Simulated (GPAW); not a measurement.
# free-standing triangular Fe monolayer, spacing 2.822 A: cost and accuracy of all numerical settings together

Two starts of free-standing triangular Fe monolayer, spacing 2.822 A are run at each rung of all numerical settings together. Which rung is enough?

Calculated with GPAW 26.7.0; PBE; plane waves with GPAW's PAW setups, scalar-relativistic.

### Step 1. Set-up

The cell holds 1 atom: 1 Fe. Cell: a = 2.822 Å, b = 2.822 Å, c = 14.000 Å, α = 90.0°, β = 90.0°, γ = 120.0°. model lattice. Vacuum lies along c.

### Step 2. Rung 1 (280 eV, mesh 6×6×1), start ferro +

Several settings change at once from rung to rung, from a quick look to a careful run; the headings and inputs name them.

Contents of order1.py:

```python
import json
import numpy as np
from ase import Atoms
from ase.parallel import paropen, parprint
from gpaw import GPAW

atoms = Atoms(['Fe'],
    cell=[[2.822, 0.0, 0.0],
         [-1.411, 2.443924, 0.0],
         [0.0, 0.0, 14.0]],
    scaled_positions=[[0.0, 0.0, 0.5]],
    pbc=True,
    magmoms=[2.8])
atoms.calc = GPAW(mode={'name': 'pw', 'ecut': 280},
    xc='PBE',
    kpts={'size': (6, 6, 1), 'gamma': True},
    occupations={'name': 'fermi-dirac', 'width': 0.2},
    convergence={'density': 1e-05, 'energy': 1e-05},
    maxiter=200,
    txt='order1.txt')
e = atoms.get_potential_energy(force_consistent=True)
res = {'free_energy': e, 'energy_sigma0': atoms.get_potential_energy(), 'fermi_energy': atoms.calc.get_fermi_level()}
res['moments'] = atoms.get_magnetic_moments().tolist()
res['total'] = atoms.get_magnetic_moment()
parprint('site moments (muB):', np.round(res['moments'], 3))
parprint(f"total moment: {res['total']:.3f} muB")
parprint(f'free energy: {e:.6f} eV')
atoms.calc.write('order1.gpw')
with paropen('results.json', 'w') as f:
    json.dump(res, f)
```

Launch:

```sh
$ OMP_NUM_THREADS=1 python3 order1.py > order1.log
```

Numbers of over 12 decimals in the logs are rounded to 6 here.

What it wrote:

```text
site moments (muB): [2.977]
total moment: 3.070 muB
free energy: -6.816198 eV

--- order1.txt ---
Input parameters:
  mode=PW(ecut=280),
  convergence={'density': 1e-05, 'energy': 1e-05},
  kpts=MonkhorstPack(size=(6, 6, 1), gamma=True),
  maxiter=200,
  occupations=Occupations(name='fermi-dirac', width=0.2),
  xc=XC(name='PBE')

Diagonalizing LCAO Hamiltonian
Converting LCAO to pw mode

       Fe

Atoms  # Å, Bohr magnetons
|   | symbol |        x |        y |        z |    initial magnetic moments |
|---|--------|----------|----------|----------|-----------------------------|
| 0 |     Fe | 0.000000 | 0.000000 | 7.000000 | ( 0.0000,  0.0000,  2.8000) |

Unit cell  # Å
| periodic |         x |        y |         z |   lengths |     angles |
|----------|-----------|----------|-----------|-----------|------------|
|      yes |  2.822000 | 0.000000 |  0.000000 |  2.822000 |  90.000000 |
|      yes | -1.411000 | 2.443924 |  0.000000 |  2.822000 |  90.000000 |
|      yes |  0.000000 | 0.000000 | 14.000000 | 14.000000 | 119.999997 |

Number of symmetries: 8

BZ-sampling:
  Number of BZ points: 36
  Number of IBZ points: 13

  Monkhorst-Pack size: [6, 6, 1]
  Monkhorst-Pack shift: [0.083333, 0.083333, 0.0]

Plane wave coefficients: 1034
Cutoff: 280.0 eV

Spin-components: 2 (collinear spins)
Bands:           9
Projectors:      6
Spin-degeneracy: 1
Datatype:        complex128

Parallelization:
  kpt:    1
  domain: 1
  band:   1

Density:
  Valence electrons: 8.0
  Components: 2
  Grid points: [12 12 56]
  Charge: 0.0  # |e|

Potential:
  Grid points: [12 12 56]

[... setups left out ...]
Reference energy: -34619.454600  # eV

eigensolver:
  PPCG
  Converge bands: occupied
  niter=2

density mixing:
  MSR1-Mixer
  Pratt-step length: 0.05
  Maximum mixing coefficient: 0.75
  Old densities: 10
  SVD Regularization: 0.005
  Good broyden scale: 1.0
  Trust region scale: 1.0
  Backstep threshold: 4.0
  History deletion threshold: 6.0
  Fourier metric: weight=20.0, sigma=0.015

occupation numbers:
  Fermi-Dirac:
    width: 0.2000  # eV

poisson solver:
  ecut: 2240.0  # eV

xc functional:
  name: PBE with 2 nearest neighbor stencil

convergence criteria:
- Maximum integral of absolute [dens]ity change: 1e-05 electrons / valence electron
- Maximum [total energy] change in last 3 cyles: 1e-05 eV / valence electron
- Maximum integral of absolute [eigenst]ate change: 4e-08 eV^2 / valence electron
maximum number of iterations: 200

SCF iterations
|iter     |      energy | eigst |  dens |  magmom |
|---------|-------------|-------|-------|---------|
|iter:   1|       0s |   -6.874544 | -0.13 |       |  +2.8049|
|iter:   2|       1s |   -6.764878 | -1.73 | -0.74 |  +2.8173|
|iter:   3|       1s |   -6.611790 | -1.39 | -0.79 |  +2.9229|
|iter:   4|       1s |   -6.643326 | -2.27 | -1.15 |  +3.0047|
|iter:   5|       2s |   -6.663952 | -2.49 | -1.43 |  +3.0602|
|iter:   6|       2s |   -6.672619 | -2.80 | -1.78 |  +3.0848|
|iter:   7|       2s |   -6.672894 | -4.06 | -2.43 |  +3.0752|
|iter:   8|       3s |   -6.673896 | -4.21 | -2.52 |  +3.0707|
|iter:   9|       3s |   -6.673984 | -5.51 | -3.09 |  +3.0698|
|iter:  10|       3s |   -6.674042 | -6.17 | -3.54 |  +3.0697|
|iter:  11|       4s |   -6.674052c| -7.09 | -4.24 |  +3.0697|
|iter:  12|       4s |   -6.674059c| -7.47c| -4.79 |  +3.0698|
|iter:  13|       4s |   -6.674060c| -8.01c| -5.36c|  +3.0698|

Converged in 13 steps
Energy contributions relative to reference atoms: (reference = -34619.454600)

Energy contributions:
  Kinetic:           6.743243
  Coulomb:          -6.029620
  Zero:              0.411596
  External:          0.000000
  Xc:               -7.657140
  Entropy:          -0.284277
  Spinorbit:         0.000000
  ----------------------------
  Free energy:      -6.816198
  Extrapolated:     -6.674060

dipole moment: (-3.418444, -5.920920, -0.000069)  # |e|*Ang

Total magnetic moment: (0.000000, 0.000000, 3.069758)

Local magnetic moments
|        x |        y |        z |
|----------|----------|----------|
| 0.000000 | 0.000000 | 2.976915 |  # Fe   0

Fermi level: -2.297
Eigenvalues  # (at kpt = [0.000, 0.000, 0.000])
| band index |      eig [eV] | occ [0-1] |      eig [eV] | occ [0-1] |
|------------|---------------|-----------|---------------|-----------|
|          0 |        -7.486 |     1.000 |        -7.013 |     1.000 |
|          1 |        -5.281 |     1.000 |        -2.319 |     0.528 |
|          2 |        -4.682 |     1.000 |        -1.964 |     0.159 |
|          3 |        -4.682 |     1.000 |        -1.963 |     0.158 |
|          4 |        -4.221 |     1.000 |        -1.788 |     0.073 |
|          5 |        -4.221 |     1.000 |        -1.207 |     0.004 |
|          6 |        -2.026 |     0.205 |        -1.207 |     0.004 |
|          7 |         1.413 |     0.000 |         1.478 |     0.000 |
|          8 |         2.517 |     0.000 |         2.470 |     0.000 |

No gap
No difference between direct/indirect transitions
```

Run time: 5.6 s. Hardware: 1 MPI rank of Arm Neoverse V2, shared host; peak memory 0.14 GiB.

This step gave:

| Item | Value |
| --- | --- |
| magnetization | 3.070 μB |
| final state | ferromagnetic |
| largest moment | 2.977 μB |

After 13 cycles the largest moment stands at 2.98 μB.

### Step 3. Rung 1 (280 eV, mesh 6×3×1), start antiferro q=(0,1/2,0) +-

The second start gives the energy difference between the two end states, the quantity that is followed up the ladder. Its q is in fractions of the reciprocal vectors of the first run's cell.

order2.py is the script of step 2 with these lines changed:

```diff
@@ -6,12 +6,13 @@
 
-atoms = Atoms(['Fe'],
+atoms = Atoms(['Fe', 'Fe'],
     cell=[[2.822, 0.0, 0.0],
-         [-1.411, 2.443924, 0.0],
+         [-2.822, 4.887848, 0.0],
          [0.0, 0.0, 14.0]],
-    scaled_positions=[[0.0, 0.0, 0.5]],
+    scaled_positions=[[0.0, 0.0, 0.5],
+         [0.0, 0.5, 0.5]],
     pbc=True,
-    magmoms=[2.8])
+    magmoms=[2.8, -2.8])
 atoms.calc = GPAW(mode={'name': 'pw', 'ecut': 280},
     xc='PBE',
-    kpts={'size': (6, 6, 1), 'gamma': True},
+    kpts={'size': (6, 3, 1), 'gamma': True},
     occupations={'name': 'fermi-dirac', 'width': 0.2},
@@ -19,3 +20,3 @@
     maxiter=200,
-    txt='order1.txt')
+    txt='order2.txt')
 e = atoms.get_potential_energy(force_consistent=True)
@@ -27,3 +28,3 @@
 parprint(f'free energy: {e:.6f} eV')
-atoms.calc.write('order1.gpw')
+atoms.calc.write('order2.gpw')
 with paropen('results.json', 'w') as f:
```

Launch:

```sh
$ OMP_NUM_THREADS=1 python3 order2.py > order2.log
```

What it wrote:

```text
site moments (muB): [ 2.928 -2.928]
total moment: -0.000 muB
free energy: -13.383418 eV

--- order2.txt ---
Input parameters:
  mode=PW(ecut=280),
  convergence={'density': 1e-05, 'energy': 1e-05},
  kpts=MonkhorstPack(size=(6, 3, 1), gamma=True),
  maxiter=200,
  occupations=Occupations(name='fermi-dirac', width=0.2),
  xc=XC(name='PBE')

Diagonalizing LCAO Hamiltonian
Converting LCAO to pw mode

         Fe
          Fe

Atoms  # Å, Bohr magnetons
|   | symbol |         x |        y |        z |    initial magnetic moments |
|---|--------|-----------|----------|----------|-----------------------------|
| 0 |     Fe |  0.000000 | 0.000000 | 7.000000 | ( 0.0000,  0.0000,  2.8000) |
| 1 |     Fe | -1.411000 | 2.443924 | 7.000000 | ( 0.0000,  0.0000, -2.8000) |

Number of symmetries: 4

BZ-sampling:
  Number of BZ points: 18
  Number of IBZ points: 10

  Monkhorst-Pack size: [6, 3, 1]
  Monkhorst-Pack shift: [0.083333, 0.0, 0.0]

Plane wave coefficients: 2068
Cutoff: 280.0 eV

Spin-components: 2 (collinear spins)
Bands:           14
Projectors:      12
Spin-degeneracy: 1
Datatype:        complex128

Parallelization:
  kpt:    1
  domain: 1
  band:   1

Density:
  Valence electrons: 16.0
  Components: 2
  Grid points: [12 24 56]
  Charge: 0.0  # |e|

Potential:
  Grid points: [12 24 56]

[... setups left out ...]
Reference energy: -69238.909200  # eV

convergence criteria:
- Maximum integral of absolute [dens]ity change: 1e-05 electrons / valence electron
- Maximum [total energy] change in last 3 cyles: 1e-05 eV / valence electron
- Maximum integral of absolute [eigenst]ate change: 4e-08 eV^2 / valence electron
[...]
|iter:  14|      10s |  -13.014529c| -7.57c| -4.28 |  -0.0000|
|iter:  15|      11s |  -13.014521c| -7.57c| -4.29 |  +0.0000|
|iter:  16|      12s |  -13.014537c| -7.71c| -4.55 |  +0.0000|
|iter:  17|      12s |  -13.014542c| -7.81c| -4.82 |  +0.0000|
|iter:  18|      12s |  -13.014541c| -8.15c| -5.09c|  -0.0000|

Converged in 18 steps
Energy contributions relative to reference atoms: (reference = -69238.909200)

Energy contributions:
  Kinetic:          12.260112
  Coulomb:         -11.003830
  Zero:              0.819488
  External:          0.000000
  Xc:              -14.721434
  Entropy:          -0.737754
  Spinorbit:         0.000000
  ----------------------------
  Free energy:     -13.383418
  Extrapolated:    -13.014541

dipole moment: (-6.852063, -11.868169, -0.000138)  # |e|*Ang

Total magnetic moment: (0.000000, 0.000000, -0.000000)

Local magnetic moments
|        x |        y |         z |
|----------|----------|-----------|
| 0.000000 | 0.000000 |  2.927944 |  # Fe   0
| 0.000000 | 0.000000 | -2.927943 |  # Fe   1

Fermi level: -2.262
Eigenvalues  # (at kpt = [0.000, 0.000, 0.000])
| band index |      eig [eV] | occ [0-1] |      eig [eV] | occ [0-1] |
|------------|---------------|-----------|---------------|-----------|
|          0 |        -7.290 |     1.000 |        -7.290 |     1.000 |
|          1 |        -5.532 |     1.000 |        -5.532 |     1.000 |
|          2 |        -5.154 |     1.000 |        -5.154 |     1.000 |
|          3 |        -5.153 |     1.000 |        -5.153 |     1.000 |
|          4 |        -4.315 |     1.000 |        -4.315 |     1.000 |
[...]
|         10 |        -1.519 |     0.024 |        -1.519 |     0.024 |
|         11 |        -1.251 |     0.006 |        -1.251 |     0.006 |
|         12 |        -1.033 |     0.002 |        -1.033 |     0.002 |
|         13 |         1.449 |     0.000 |         1.449 |     0.000 |

No gap
No difference between direct/indirect transitions
```

Wall time 15 s (1 MPI rank); peak memory 0.17 GiB.

Numbers from this step:

* magnetization: 0 μB
* final state: antiferromagnetic
* largest moment: 2.928 μB

This start lies +124.5 meV a seeded atom from the first; its largest moment is 2.93 μB.

### Step 4. Rung 2 (380 eV, mesh 8×8×1), start ferro +

order1.py is the script of step 2 with these lines changed:

```diff
@@ -13,6 +13,6 @@
     magmoms=[2.8])
-atoms.calc = GPAW(mode={'name': 'pw', 'ecut': 280},
+atoms.calc = GPAW(mode={'name': 'pw', 'ecut': 380},
     xc='PBE',
-    kpts={'size': (6, 6, 1), 'gamma': True},
-    occupations={'name': 'fermi-dirac', 'width': 0.2},
+    kpts={'size': (8, 8, 1), 'gamma': True},
+    occupations={'name': 'fermi-dirac', 'width': 0.15},
     convergence={'density': 1e-05, 'energy': 1e-05},
```

Launch:

```sh
$ OMP_NUM_THREADS=1 python3 order1.py > order1.log
```

What it wrote:

```text
site moments (muB): [3.023]
total moment: 3.161 muB
free energy: -6.866509 eV

--- order1.txt ---
Input parameters:
  mode=PW(ecut=380),
  convergence={'density': 1e-05, 'energy': 1e-05},
  kpts=MonkhorstPack(size=(8, 8, 1), gamma=True),
  maxiter=200,
  occupations=Occupations(name='fermi-dirac', width=0.15),
  xc=XC(name='PBE')

Diagonalizing LCAO Hamiltonian
Converting LCAO to pw mode

       Fe

[...]
|          3 |        -4.708 |     1.000 |        -1.923 |     0.092 |
|          4 |        -4.226 |     1.000 |        -1.742 |     0.030 |
|          5 |        -4.226 |     1.000 |        -1.216 |     0.001 |
|          6 |        -2.030 |     0.171 |        -1.216 |     0.001 |
|          7 |         1.402 |     0.000 |         1.468 |     0.000 |
|          8 |         2.527 |     0.000 |         2.480 |     0.000 |

No gap
No difference between direct/indirect transitions


[key lines of the parts left out:]
Free energy:      -6.866509
Converged in 12 steps
dipole moment: (-3.419202, -5.922232, -0.000069)  # |e|*Ang
Fermi level: -2.266
```

It took 11 s on 1 MPI rank; peak memory 0.16 GiB.

Numbers from this step:

```
magnetization  : 3.161 μB
final state    : ferromagnetic
largest moment : 3.023 μB
```

The largest moment moves by +0.05 μB from rung 1, at 1.9 times its CPU time.

### Step 5. Rung 2 (380 eV, mesh 8×4×1), start antiferro q=(0,1/2,0) +-

order2.py is the script of step 3 with these lines changed:

```diff
@@ -14,6 +14,6 @@
     magmoms=[2.8, -2.8])
-atoms.calc = GPAW(mode={'name': 'pw', 'ecut': 280},
+atoms.calc = GPAW(mode={'name': 'pw', 'ecut': 380},
     xc='PBE',
-    kpts={'size': (6, 3, 1), 'gamma': True},
-    occupations={'name': 'fermi-dirac', 'width': 0.2},
+    kpts={'size': (8, 4, 1), 'gamma': True},
+    occupations={'name': 'fermi-dirac', 'width': 0.15},
     convergence={'density': 1e-05, 'energy': 1e-05},
```

Launch:

```sh
$ OMP_NUM_THREADS=1 python3 order2.py > order2.log
```

What it wrote:

```text
site moments (muB): [ 2.964 -2.964]
total moment: -0.000 muB
free energy: -13.416936 eV

--- order2.txt ---
Input parameters:
  mode=PW(ecut=380),
  convergence={'density': 1e-05, 'energy': 1e-05},
  kpts=MonkhorstPack(size=(8, 4, 1), gamma=True),
  maxiter=200,
  occupations=Occupations(name='fermi-dirac', width=0.15),
  xc=XC(name='PBE')

Diagonalizing LCAO Hamiltonian
Converting LCAO to pw mode

         Fe
[...]
|          3 |        -5.215 |     1.000 |        -5.215 |     1.000 |
|          4 |        -4.358 |     1.000 |        -4.358 |     1.000 |
[...]
|         10 |        -1.591 |     0.012 |        -1.591 |     0.012 |
|         11 |        -1.263 |     0.001 |        -1.263 |     0.001 |
|         12 |        -1.025 |     0.000 |        -1.025 |     0.000 |
|         13 |         1.438 |     0.000 |         1.438 |     0.000 |

No gap
No difference between direct/indirect transitions


[key lines of the parts left out:]
Free energy:     -13.416936
Converged in 20 steps
dipole moment: (-6.853103, -11.869970, -0.000138)  # |e|*Ang
Fermi level: -2.250
```

Wall time 47 s (1 MPI rank); peak memory 0.21 GiB.

This step gave:

```
magnetization  : 0 μB
final state    : antiferromagnetic
largest moment : 2.964 μB
```

This start lies +158.0 meV a seeded atom from the first, a change of +33.6 meV since rung 1; its largest moment is 2.96 μB.

### Step 6. Rung 3 (500 eV, mesh 10×10×1), start ferro +

order1.py is the script of step 4 with these lines changed:

```diff
@@ -13,6 +13,6 @@
     magmoms=[2.8])
-atoms.calc = GPAW(mode={'name': 'pw', 'ecut': 380},
+atoms.calc = GPAW(mode={'name': 'pw', 'ecut': 500},
     xc='PBE',
-    kpts={'size': (8, 8, 1), 'gamma': True},
-    occupations={'name': 'fermi-dirac', 'width': 0.15},
+    kpts={'size': (10, 10, 1), 'gamma': True},
+    occupations={'name': 'fermi-dirac', 'width': 0.1},
     convergence={'density': 1e-05, 'energy': 1e-05},
```

Launch:

```sh
$ OMP_NUM_THREADS=1 python3 order1.py > order1.log
```

What it wrote:

```text
site moments (muB): [3.068]
total moment: 3.211 muB
free energy: -6.956852 eV

--- order1.txt ---
Input parameters:
  mode=PW(ecut=500),
  convergence={'density': 1e-05, 'energy': 1e-05},
  kpts=MonkhorstPack(size=(10, 10, 1), gamma=True),
  maxiter=200,
  occupations=Occupations(name='fermi-dirac', width=0.1),
  xc=XC(name='PBE')

Diagonalizing LCAO Hamiltonian
Converting LCAO to pw mode

       Fe

[...]
|          3 |        -4.723 |     1.000 |        -1.882 |     0.018 |
|          4 |        -4.254 |     1.000 |        -1.708 |     0.003 |
|          5 |        -4.254 |     1.000 |        -1.220 |     0.000 |
|          6 |        -2.010 |     0.063 |        -1.220 |     0.000 |
|          7 |         1.411 |     0.000 |         1.487 |     0.000 |
|          8 |         2.535 |     0.000 |         2.499 |     0.000 |

No gap
No difference between direct/indirect transitions


[key lines of the parts left out:]
Free energy:      -6.956852
Converged in 12 steps
dipole moment: (-3.418452, -5.920934, -0.000069)  # |e|*Ang
Fermi level: -2.281
```

Wall time 18 s (1 MPI rank); peak memory 0.19 GiB.

This step gave:

```
magnetization  : 3.211 μB
final state    : ferromagnetic
largest moment : 3.068 μB
```

The largest moment moves by +0.04 μB from rung 2, at 1.7 times its CPU time.

(Continued in part 2 of 2.)

[Logs and program files are shortened in this print: banners, set-up blocks, solver, clock and traceback lines can be left out without a mark of their own.]

[Logs are printed without paths, hosts, clocks, repeated set-up lines and the standing remarks that a program may print on its own settings, such as how far it seeks lower states.]

[Hosts, paths, dates, database ids (printed as entryN), source tags and the programs' standing remarks are cut or masked in the printed files.]

[Where a cell is said to come from a database of computed structures, the database is the Materials Project.]
